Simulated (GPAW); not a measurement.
# C2 in line between two Ir chains: current against bias, fitted and tested on a withheld row

System: C2 in line between two Ir chains, 16 Ir and 2 C in the cell. Cell as run: a = 9.000, b = 9.000, c = 39.257 Å, angles 90.0, 90.0, 90.0°, 18 atoms. From the study “C2 in line between two Ir chains: relaxation, then transmission at several levels”.

Method: GPAW LCAO, PAW setups; relaxation of the junction within the symmetry of its start, lead ends held; GPAW LCAO, PAW setups; Landauer transmission from Green's functions with principal layers (ASE), zero bias (GPAW 26.7.0). Settings shared by all rows: DZP basis, PBE, grid spacing 0.2 Å, smearing width 0.1 eV, energies (-2, 2, 0.025) eV, broadening 0.0001 eV, 1×1×2 SCF mesh, 10 k-points along the leads, period 11.5 Å, temperature 300 K. The leads kept an estimated spacing and the cell its length, so the junction may be under some tension or compression. The geometry comes from the orbital basis, which tends to overbind, and kept the symmetry of the start, so a structure of lower symmetry may lie lower. The run had no spin polarisation, so a magnetic state, which chains and small molecules with open shells often have, wasn't tested. Spin-orbit coupling is left out, which matters for the heavy atoms here. The currents use the zero-bias T(E) throughout, which holds only while the bias is small against the distance to the nearest feature.

Current through one cell, from the zero-bias transmission. not self-consistent under bias; the bias window is split evenly.

The table, with one value held back:

```csv
bias (V),current (μA)
0.1,16.9
0.2,33.8
0.5,?
1,168.6
1.5,252.3
2,334.9
```

**Question.** What current should the row at bias = 0.5 V hold? Fit a suitable law to the other rows.

**Law.** With a transmission fixed at zero bias and a window split evenly, the current is odd in the bias: the first term is the conductance and the next ones follow the change of the transmission across the window. In symbols, I = c1 V + c3 V³ + c5 V⁵, with current in μA.

**Fit.** Least squares on 5 rows gives c1 = 168.883, c3 = -0.23835 and c5 = -0.029931.

```csv
bias (V),computed,fit,computed − fit
0.1,16.9,16.89,0.01
0.2,33.8,33.77,0.03
1,168.6,168.61,-0.01
1.5,252.3,252.29,0.01
2,334.9,334.90,0.00
```

In this fit the linear term is a conductance of 2.18 G₀ (G₀ = 77.48 μS).

**Prediction.** At bias = 0.5 V the law predicts 84.41 μA. The computed value is 84.4 μA, within one unit of its last digit of the prediction. The row lies between fitted rows, so this is an interpolation. The miss is of the size of the rounding of the printed values.

Run time: 4.1 min on 1 thread of Arm Neoverse V1, shared host (GPAW, transmission, PBE, LCAO, Ir8C, 18 atoms, k-mesh 1×1×2, basis dzp, transverse mesh 1×1).

[Logs are printed without paths, hosts, clocks, repeated set-up lines and the standing remarks that a program may print on its own settings, such as how far it seeks lower states.]

[Hosts, paths, dates, database ids (printed as entryN), source tags and the programs' standing remarks are cut or masked in the printed files.]
